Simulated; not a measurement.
**Gap series from Nb(110) / 4.0 Å vacuum / Nb(110)**

The current across several gaps between the same faces, first Nb(110) / 4.0 Å vacuum / Nb(110).

Program: an electronic-structure code. Level of theory: plane-wave DFT, PBE, PAW files; density and current solved under bias between two reservoirs (Landauer), atoms on ideal sites; PAW set soft_1. Results are calculated unless marked as measured.

## Step 1: The structure

The cell holds 22 atoms: 22 Nb. Cell: a = 2.863 Å, b = 2.863 Å, c = 64.758 Å, α = 90.0°, β = 90.0°, γ = 109.5°. It derives from Nb. Regions: left lead, 11 atoms (11 Nb); right lead, 11 atoms (11 Nb). Vacuum lies along c.

## Step 2: The sweep at 4.0 Å

The density is solved on a 7×7 mesh with one point along the slab's normal, since vacuum closes the cell; the transmission takes a finer 16×16 mesh, because tunnelling weighs small parts of the zone. The current is taken at 300 K, and the energy step of 0.036 eV resolves that Fermi function; the density is filled with the wider smearing of 0.1 eV, which the coarser mesh needs. The outer part of each lead acts as a reservoir.

File input.yaml:

```yaml
crystal:
  lattice:
    - [1.65315, -2.3379071506, 0.0]
    - [1.65315, 2.3379071506, 0.0]
    - [0.0, 0.0, 64.7581430127]
  atoms:
    - { symbol: Nb, position: [0.0, 0.0, 0.1080945141] }
    - { symbol: Nb, position: [0.5, 0.5, 0.144196648] }
    - { symbol: Nb, position: [0.0, 0.0, 0.1802987819] }
    - { symbol: Nb, position: [0.5, 0.5, 0.2164009158] }
    - { symbol: Nb, position: [0.0, 0.0, 0.2525030497] }
    - { symbol: Nb, position: [0.5, 0.5, 0.2886051836] }
    - { symbol: Nb, position: [0.0, 0.0, 0.3247073175] }
    - { symbol: Nb, position: [0.5, 0.5, 0.3608094514] }
    - { symbol: Nb, position: [0.0, 0.0, 0.3969115853] }
    - { symbol: Nb, position: [0.5, 0.5, 0.4330137192] }
    - { symbol: Nb, position: [0.0, 0.0, 0.4691158531] }
    - { symbol: Nb, position: [0.0, 0.0, 0.5308841469] }
    - { symbol: Nb, position: [0.5, 0.5, 0.5669862808] }
    - { symbol: Nb, position: [0.0, 0.0, 0.6030884147] }
    - { symbol: Nb, position: [0.5, 0.5, 0.6391905486] }
    - { symbol: Nb, position: [0.0, 0.0, 0.6752926825] }
    - { symbol: Nb, position: [0.5, 0.5, 0.7113948164] }
    - { symbol: Nb, position: [0.0, 0.0, 0.7474969503] }
    - { symbol: Nb, position: [0.5, 0.5, 0.7835990842] }
    - { symbol: Nb, position: [0.0, 0.0, 0.8197012181] }
    - { symbol: Nb, position: [0.5, 0.5, 0.855803352] }
    - { symbol: Nb, position: [0.0, 0.0, 0.8919054859] }
kpoints:
  mp_grid: { grid: [7, 7, 1] }
hamiltonian:
  xc: pbe
  pseudopotentials: { kind: paw, paw: { folder: soft_1 } }
scf:
  occupations: { method: fermi_dirac, width: 0.1 }
  max_iter: 80
output:
  current_voltage:
    leads: [[4, 6], [15, 17]]
    bias: [0.4, 0.8]
    kmesh: [16, 16]
    de: 0.036
    electrode_ends: [10, 11]
  write_potential: true
  write_density: true
  volumetric_format: npy
  elf: true
```

Command:

```bash
> dft run input.yaml --threads 4 --pin off --max-ram 15360MiB --backend cpu --events-out ev --progress --plain --runs-dir out
```

Numbers of over 12 decimals in the logs are rounded to 6 here.

The log of the run:

```text
Engine: dft, aarch64-unknown-linux-gnu
Pseudopotentials: kind: paw
Pseudopotential: Nb, paw, valence charge 13, recommended cutoff 420 eV (normal), soft_1/Nb.paw
Functional definition: PBE
  parameter kappa = 0.804
  parameter beta = 0.066725
  exchange = pbe_x(kappa = kappa, mu = beta*pi^2/3)
  correlation = pbe_c(beta = beta)
Crystal: 22 atoms, lattice volume = 500.569 Å³
Basis set: ecut = 420 eV, 9799 PW (Γ)
Bands: 172, of which v1, the nominal top of the filled ones, is band 143 counted from 1 (142 counted from 0)
Symmetry: 8 space group operations
Space group: Cmmm (ITA 65), of the structure as read, at distance tolerance 7.9e-5 Å
k-points: 16 of 49
Non-local potential: Nb, projectors of the file, l = 0: 3, l = 1: 2, l = 2: 2, l = 3: 1
PAW form: soft (Blöchl's): semilocal exchange-correlation on the pseudo side does not see the compensation charge
PAW one-centre angular grid: Nb, 590 points (default); XC on 64 Gauss nodes
Initial density: superposition of atomic densities (neutral atoms: chi_scale 0, normalization atom)
Initial wavefunctions: pseudopotential atomic-orbital guess
Functional: x = pbe(κ = 0.804, μ = 0.219515), c = pbe(β = 0.066725)
SCF iter   1: F=—  HF=-100163.539035 eV  |F-HF|=—  |Δ(HF+E_count)|=         —  Δρ=7.79e-2  dr2=5.43e2  ethr=3.10e-3  ⟨swp⟩=7.8  Hψ=11894  notcnv=0  defer=1
preconditioner: auto → LDOS  [metal: Δε(μ)=0.011 eV  Ē_g=3.855 eV  σ=0.100 eV  W_gap=0.03  n_scr=118 (ndim 8)  ℏωp=17.4 eV  f_vac=0.160  D(μ)=21.34/eV (n_scr^D=210)  β→1.0]
SCF iter   2: F=—  HF=-100156.013955 eV  |F-HF|=—  |Δ(HF+E_count)|=    7.53e0  Δρ=4.85e-2  dr2=1.40e3  ethr=3.10e-3  ⟨swp⟩=11.6  Hψ=15606  notcnv=0  defer=42  recentre
SCF iter   3: F=—  HF=-100149.173041 eV  |F-HF|=—  |Δ(HF+E_count)|=    6.84e0  Δρ=2.75e-2  dr2=6.49e1  ethr=3.10e-3  ⟨swp⟩=9.7  Hψ=10816  notcnv=0  defer=21
SCF iter   4: F=—  HF=-100148.117475 eV  |F-HF|=—  |Δ(HF+E_count)|=    1.06e0  Δρ=7.64e-3  dr2=1.41e1  ethr=3.10e-3  ⟨swp⟩=5.1  Hψ=5300  notcnv=0  defer=33
SCF iter   5: F=—  HF=-100148.023754 eV  |F-HF|=—  |Δ(HF+E_count)|=   9.37e-2  Δρ=2.87e-3  dr2=5.23e0  ethr=3.10e-3  ⟨swp⟩=2.4  Hψ=3317  notcnv=0  defer=23
SCF iter   6: F=—  HF=-100147.953385 eV  |F-HF|=—  |Δ(HF+E_count)|=   7.04e-2  Δρ=1.27e-3  dr2=8.35e-1  ethr=1.83e-3  ⟨swp⟩=2.3  Hψ=3304  notcnv=0  defer=18
SCF iter   7: F=—  HF=-100147.897523 eV  |F-HF|=—  |Δ(HF+E_count)|=   5.59e-2  Δρ=1.31e-3  dr2=1.43e-1  ethr=2.92e-4  ⟨swp⟩=3.1  Hψ=3914  notcnv=0  defer=17
SCF iter   8: F=—  HF=-100147.894128 eV  |F-HF|=—  |Δ(HF+E_count)|=   3.39e-3  Δρ=4.35e-4  dr2=6.41e-2  ethr=5.01e-5  ⟨swp⟩=2.0  Hψ=3355  notcnv=0  defer=15
SCF iter   9: F=—  HF=-100147.893524 eV  |F-HF|=—  |Δ(HF+E_count)|=   6.04e-4  Δρ=1.76e-4  dr2=1.50e-2  ethr=2.24e-5  ⟨swp⟩=2.4  Hψ=3495  notcnv=0  defer=17
SCF iter  10: F=—  HF=-100147.893801 eV  |F-HF|=—  |Δ(HF+E_count)|=   2.77e-4  Δρ=5.04e-5  dr2=1.59e-4  ethr=5.26e-6  ⟨swp⟩=2.3  Hψ=3503  notcnv=0  defer=15
SCF iter  11: F=—  HF=-100147.893800 eV  |F-HF|=—  |Δ(HF+E_count)|=   1.15e-6  Δρ=1.19e-5  dr2=3.07e-6  ethr=5.57e-8  ⟨swp⟩=2.4  Hψ=4103  notcnv=0  defer=15
SCF iter  12: F=—  HF=-100147.893263 eV  |F-HF|=—  |Δ(HF+E_count)|=   5.37e-4  Δρ=4.76e-6  dr2=1.62e-7  ethr=1.07e-9  ⟨swp⟩=3.1  Hψ=4782  notcnv=0  defer=15
SCF iter  13: F=-100147.893264 eV  HF=-100147.893264 eV  |F-HF|=1.46e-11  |Δ(HF+E_count)|=   2.37e-7  Δρ=1.82e-6  dr2=2.94e-8  ethr=3.50e-11  ⟨swp⟩=19.4  Hψ=11208  notcnv=0
SCF 1 converged in 13 iterations: F = -100147.893264 eV  dr2 = 2.94e-8
  greatest PAW one-centre occupation: 0.998 electrons in one spin orbital (limit 2), on the Nb atom at site 20 (counted from 0), in its partial waves of l = 0
bias +0 V, iteration  1: dr2 1.17e-1 eV, mean Fermi level 13.2657 eV
bias +0 V, iteration  2: dr2 1.96e-3 eV, mean Fermi level 13.2649 eV
bias +0 V, iteration  3: dr2 4.93e-4 eV, mean Fermi level 13.2661 eV
bias +0 V, iteration  4: dr2 3.33e-5 eV, mean Fermi level 13.2660 eV
bias +0 V, iteration  5: dr2 2.68e-6 eV, mean Fermi level 13.2660 eV
bias +0 V, iteration  6: dr2 2.34e-7 eV, mean Fermi level 13.2661 eV
bias +0 V, iteration  7: dr2 1.90e-8 eV, mean Fermi level 13.2661 eV
bias +0.4 V, iteration  1: dr2 6.85e2 eV, mean Fermi level 13.2915 eV
bias +0.4 V, iteration  2: dr2 8.53e1 eV, mean Fermi level 13.2652 eV
bias +0.4 V, iteration  3: dr2 5.09e-1 eV, mean Fermi level 13.2615 eV
bias +0.4 V, iteration  4: dr2 1.17e-2 eV, mean Fermi level 13.2612 eV
bias +0.4 V, iteration  5: dr2 2.30e-3 eV, mean Fermi level 13.2613 eV
bias +0.4 V, iteration  6: dr2 6.64e-4 eV, mean Fermi level 13.2613 eV
bias +0.4 V, iteration  7: dr2 1.50e-6 eV, mean Fermi level 13.2612 eV
bias +0.4 V, iteration  8: dr2 3.66e-7 eV, mean Fermi level 13.2612 eV
bias +0.4 V, iteration  9: dr2 1.67e-7 eV, mean Fermi level 13.2612 eV
bias +0.4 V, iteration 10: dr2 1.10e-8 eV, mean Fermi level 13.2612 eV
bias +0.8 V, iteration  1: dr2 1.56e0 eV, mean Fermi level 13.2569 eV
bias +0.8 V, iteration  2: dr2 5.99e-1 eV, mean Fermi level 13.2554 eV
bias +0.8 V, iteration  3: dr2 3.27e-2 eV, mean Fermi level 13.2564 eV
bias +0.8 V, iteration  4: dr2 1.28e-2 eV, mean Fermi level 13.2567 eV
bias +0.8 V, iteration  5: dr2 1.62e-3 eV, mean Fermi level 13.2565 eV
bias +0.8 V, iteration  6: dr2 9.76e-4 eV, mean Fermi level 13.2565 eV
bias +0.8 V, iteration  7: dr2 6.19e-5 eV, mean Fermi level 13.2565 eV
bias +0.8 V, iteration  8: dr2 1.41e-6 eV, mean Fermi level 13.2565 eV
bias +0.8 V, iteration  9: dr2 1.09e-6 eV, mean Fermi level 13.2565 eV
bias +0.8 V, iteration 10: dr2 6.18e-7 eV, mean Fermi level 13.2565 eV
bias +0.8 V, iteration 11: dr2 5.85e-8 eV, mean Fermi level 13.2565 eV
transmission: 296 of 2920 steps passed
transmission: 584 of 2920 steps passed
[...]
transmission: 2920 of 2920 steps passed
WARN: The output density's exchange-correlation potential varies sharply where the density is thin. Do not read a vacuum level from v_tot or v_xc, or from such a field of the output density. On a cell that repeats whose density bears no net charge and no dipole along the vacuum's axis use v_es (v_loc + v_h of the components); under efield.dipole_correction with no amplitude use v_es + v_field, which holds any externa [...]
SCF converged after 13 iterations
Free energy (F): -100147.893264 eV
Harris-Foulkes:  -100147.893264 eV  (|F-HF|=1.46e-11)
Internal energy: -100146.774798 eV  (E = F + TS)
E sigma→0 (E₀):  -100147.334031 eV
Entropy (-TS):   -1.118466 eV (-50.839 meV/atom)
Fermi energy:    13.262838 eV
--- Per-component energies (eV) ---
  E_band       = -2784.548003
  E_kinetic    = 8199.077988
  E_local      = -310673.713810  (includes V_loc(G=0)·N_el)
  E_nonlocal   = 2091.694506
  E_hartree    = 152298.406478
  E_xc         = -3640.282338
  E_vxc        = -4406.619070  (∫ρ·V_xc dr)
  E_paw        = -67808.842331  (= ΣΔE_a)
  E_vpaw       = -2591.748500  (= ΣTr[D̂ρ^β])
  E_aug_tail   = 0.000883  (compensation charges beyond the density's cutoff)
  E_ewald      = 119386.883826
  E_smearing   = -1.118466  (= −TS)
  E_closure    = -0.000000  (closes the sum)
  Σ components = -100147.893264   (vs F -100147.893264, Δ=0.00e0)
--- Band table (eV; the first three rows and the last of 16) ---
  k-point 0: bands = [... 139 lower, 13.4588, 13.4607, 13.5680, 13.5685, 13.5911, 13.5913, 13.6206, 13.6208, ... 25 higher]
  k-point 1: bands = [... 139 lower, 13.1644, 13.1692, 13.2483, 13.2489, 13.3135, 13.3257, 13.3886, 13.4227, ... 25 higher]
  k-point 2: bands = [... 139 lower, 12.9599, 12.9647, 13.0153, 13.0326, 13.0695, 13.0697, 13.1517, 13.1528, ... 25 higher]
  k-point 15: bands = [... 139 lower, 14.1570, 14.1693, 14.3866, 14.5908, 14.9214, 14.9356, 14.9577, 14.9973, ... 25 higher]
--- Current–voltage curve ---
  leads      : [4, 6] from 7.00 to 30.38 and [15, 17] from 34.38 to 57.76 Å, reservoirs outside 21.88 and 42.88
  electrodes : end at 30.38 and 34.38 Å
  density    : 305 bands, filled at a thermal energy of 1.000e-1 eV; current at 300 K
  bias (V)   current (A)   every other point   every other energy   edges, levels   drop (V)   electrons moved   misfit (meV)   iterations
        +0      0.0000e0            0.0000e0             0.0000e0        0.0000e0     +0.000            0.00e0           39.3   7
      +0.4     1.3905e-5           1.3206e-5            1.3898e-5       1.0948e-7     +0.340           1.22e-3           52.5   10
      +0.8     1.6932e-5           1.7961e-5            1.6929e-5       4.7354e-8     +0.712           4.93e-3           77.2   11
  At 0 V the conductance is 4.1983e-5 S, 5.4313e14 S/m².
```

Wall time 19 min (4 threads of Arm Neoverse V1, shared host); peak memory 5.5 GiB.

Numbers from this step:

- free energy: -100147.8933 eV
- energy at zero smearing: -100147.3340 eV
- Fermi energy: 13.26 eV
- conductance at 0 V: 5.43e14 S/m²
- conductance at 0 V per cell: 0.5418 G₀
- current at 0.4 V: 1.39e-5 A
- voltage drop at 0.4 V: 0.3400 V
- current at 0.8 V: 1.69e-5 A
- voltage drop at 0.8 V: 0.7118 V
- cell area: 7.730 Å²
- I/V at the lowest positive bias, per cell: 0.4487 G₀

Cell area 7.730 Å². The current through one cell, I by bias:

```csv
bias (V),"current through one cell, I (μA)"
0.000,0
0.400,13.9
0.800,16.9
```

Curves for up to five of the biases; the window between the two Fermi levels is ±V/2. Transmission per spin, zone mean against energy, zero at the mean Fermi level; read off at these points:

```csv
energy (eV),0 V,0.4 V,0.8 V
-0.684,-,-,0.224
-0.648,-,-,0.239
-0.576,-,-,0.259
-0.540,-,-,0.248
-0.504,-,-,0.255
-0.432,-,0.321,0.243
-0.396,-,0.314,0.235
-0.360,-,0.327,0.257
-0.324,-,0.323,0.246
-0.252,0.586,0.350,0.250
-0.216,0.577,0.406,0.249
-0.180,0.612,0.412,0.254
-0.108,0.588,0.496,0.269
-0.072,0.578,0.497,0.300
-0.036,0.552,0.500,0.312
0.000,0.540,0.480,0.315
0.036,0.521,0.458,0.307
0.072,0.510,0.430,0.324
0.108,0.500,0.421,0.284
0.180,0.476,0.411,0.277
0.216,0.440,0.403,0.295
0.252,0.461,0.371,0.273
0.324,-,0.319,0.243
0.360,-,0.331,0.253
0.396,-,0.324,0.266
0.432,-,0.289,0.279
0.504,-,-,0.273
0.540,-,-,0.269
0.576,-,-,0.273
0.648,-,-,0.244
0.684,-,-,0.239
```

Open channels of the leads at 0 V, zone mean against energy, zero at the Fermi level:

```csv
energy (eV),channels left,channels right
-0.288,2.25,2.25
-0.252,2.18,2.18
-0.216,2.04,2.04
-0.180,2.13,2.13
-0.144,2.16,2.16
-0.108,2.00,2.00
-0.072,1.97,1.97
-0.036,1.93,1.93
0.000,1.94,1.94
0.036,1.89,1.89
0.072,1.83,1.83
0.108,1.75,1.75
0.144,1.66,1.66
0.180,1.58,1.58
0.216,1.53,1.53
0.252,1.50,1.50
0.288,1.38,1.38
```

Table of Hartree potential energy less that at 0 V, planar mean by z:

```csv
z (Å),0.4 V (eV),0.8 V (eV)
0,-0.00564,-0.0101
2,0.0773,0.156
4,0.158,0.317
6,0.197,0.395
8,0.195,0.390
10,0.194,0.388
12,0.194,0.388
14,0.193,0.388
16,0.188,0.380
18,0.171,0.355
20,0.155,0.332
22,0.159,0.333
24,0.161,0.340
26,0.168,0.336
28,0.154,0.317
30,0.127,0.271
32,0.0514,0.139
34,-0.00338,-0.0236
36,-0.129,-0.279
38,-0.164,-0.359
40,-0.172,-0.359
42,-0.170,-0.359
44,-0.184,-0.382
46,-0.186,-0.383
48,-0.195,-0.394
50,-0.195,-0.395
52,-0.199,-0.401
54,-0.202,-0.405
56,-0.204,-0.408
58,-0.205,-0.409
60,-0.193,-0.387
62,-0.120,-0.239
64,-0.0370,-0.0732
```

ELF in the ca plane at fractional y = 0.000, with atoms of Nb within 0.2 Å of it. It is the smooth field of the valence electrons, not physical close to the nuclei.

Ten even steps from '0' (0.00) to '9' (0.74), each cell a mean:
```
54388696355445449769635545644976961000000000
54358973354345425997335434543699731111000000
45434433454335543443355433553345322221000000
46643335654334664333565433465433334432100000
46533334554334653333465433464333333321100000
45336753354335534775345434553477521111000000
54379995355445438999535444643899941110000000
54496287355455449539735545645954971000000000
```
Columns run along c (16.0 Å, from fractional 0.72 to 0.97 of the cell), rows up along a (2.9 Å). Atoms in or near the plane, at fractional coordinates: Nb at (0.75, 0.00), Nb at (0.82, 0.00), Nb at (0.89, 0.00).

Electrostatic potential energy in the ca plane at fractional y = 0.000, with atoms of Nb within 0.2 Å of it. With pseudopotentials it is smooth inside the atoms' cores, unlike the true potential.

Values in eV, 5 rows by 16 columns, each cell a mean:
```
 12 -33 -27  13  14   3 -45  -8  14  14 -13 -43   5  17  18  18
 14   1   3  14  12  12  -4   9  13  13   8  -3  13  17  18  18
 14  11  12  14  12  14  10  14  12  13  13  10  15  17  18  18
 13 -10  -6  13  13  10 -18   4  13  13   2 -17  11  17  18  18
 11 -40 -33  13  14   1 -51 -12  14  14 -18 -49   3  17  18  18
```
Columns run along c (16.0 Å, from fractional 0.72 to 0.97 of the cell; values clipped at the 3rd and 97th percentile), rows up along a (2.9 Å). Atoms in or near the plane, at fractional coordinates: Nb at (0.75, 0.00), Nb at (0.82, 0.00), Nb at (0.89, 0.00).

Valence density in the ca plane at fractional y = 0.000, with atoms of Nb within 0.2 Å of it. It is the smooth field of the valence electrons, not physical close to the nuclei.

Values in e/Å³, 5 rows by 16 columns, each cell a mean:
```
0.3 3.1 2.6 0.2 0.2 0.6 4.1 1.2 0.2 0.2 1.6 3.9 0.3 0.0 0.0 0.0
0.2 0.7 0.6 0.2 0.3 0.3 0.8 0.3 0.2 0.2 0.4 0.8 0.1 0.0 0.0 0.0
0.2 0.3 0.3 0.2 0.3 0.2 0.3 0.2 0.3 0.2 0.2 0.3 0.1 0.0 0.0 0.0
0.2 1.3 1.0 0.2 0.2 0.3 1.7 0.5 0.2 0.2 0.7 1.7 0.2 0.0 0.0 0.0
0.3 3.6 3.1 0.2 0.2 0.7 4.7 1.6 0.2 0.2 2.0 4.5 0.4 0.0 0.0 0.0
```
Columns run along c (16.0 Å, from fractional 0.72 to 0.97 of the cell), rows up along a (2.9 Å). Atoms in or near the plane, at fractional coordinates: Nb at (0.75, 0.00), Nb at (0.82, 0.00), Nb at (0.89, 0.00).

I/V at 0.4 V is 0.4487 G0 per cell.

By hand: at 0.8 V the transmission averages 0.272 per spin between −V/2 and V/2, so I ≈ G0 T V = 7.748×10⁻⁵ S × 0.272 × 0.8 V = 1.7e-5 A, against 1.7e-5 A from the program's sum.

(Continued in part 2 of 2.)

[Logs are printed without paths, hosts, clocks, repeated set-up lines and the standing remarks that a program may print on its own settings, such as how far it seeks lower states.]

[Hosts, paths, dates, database ids (printed as entryN), source tags and the programs' standing remarks are cut or masked in the printed files.]
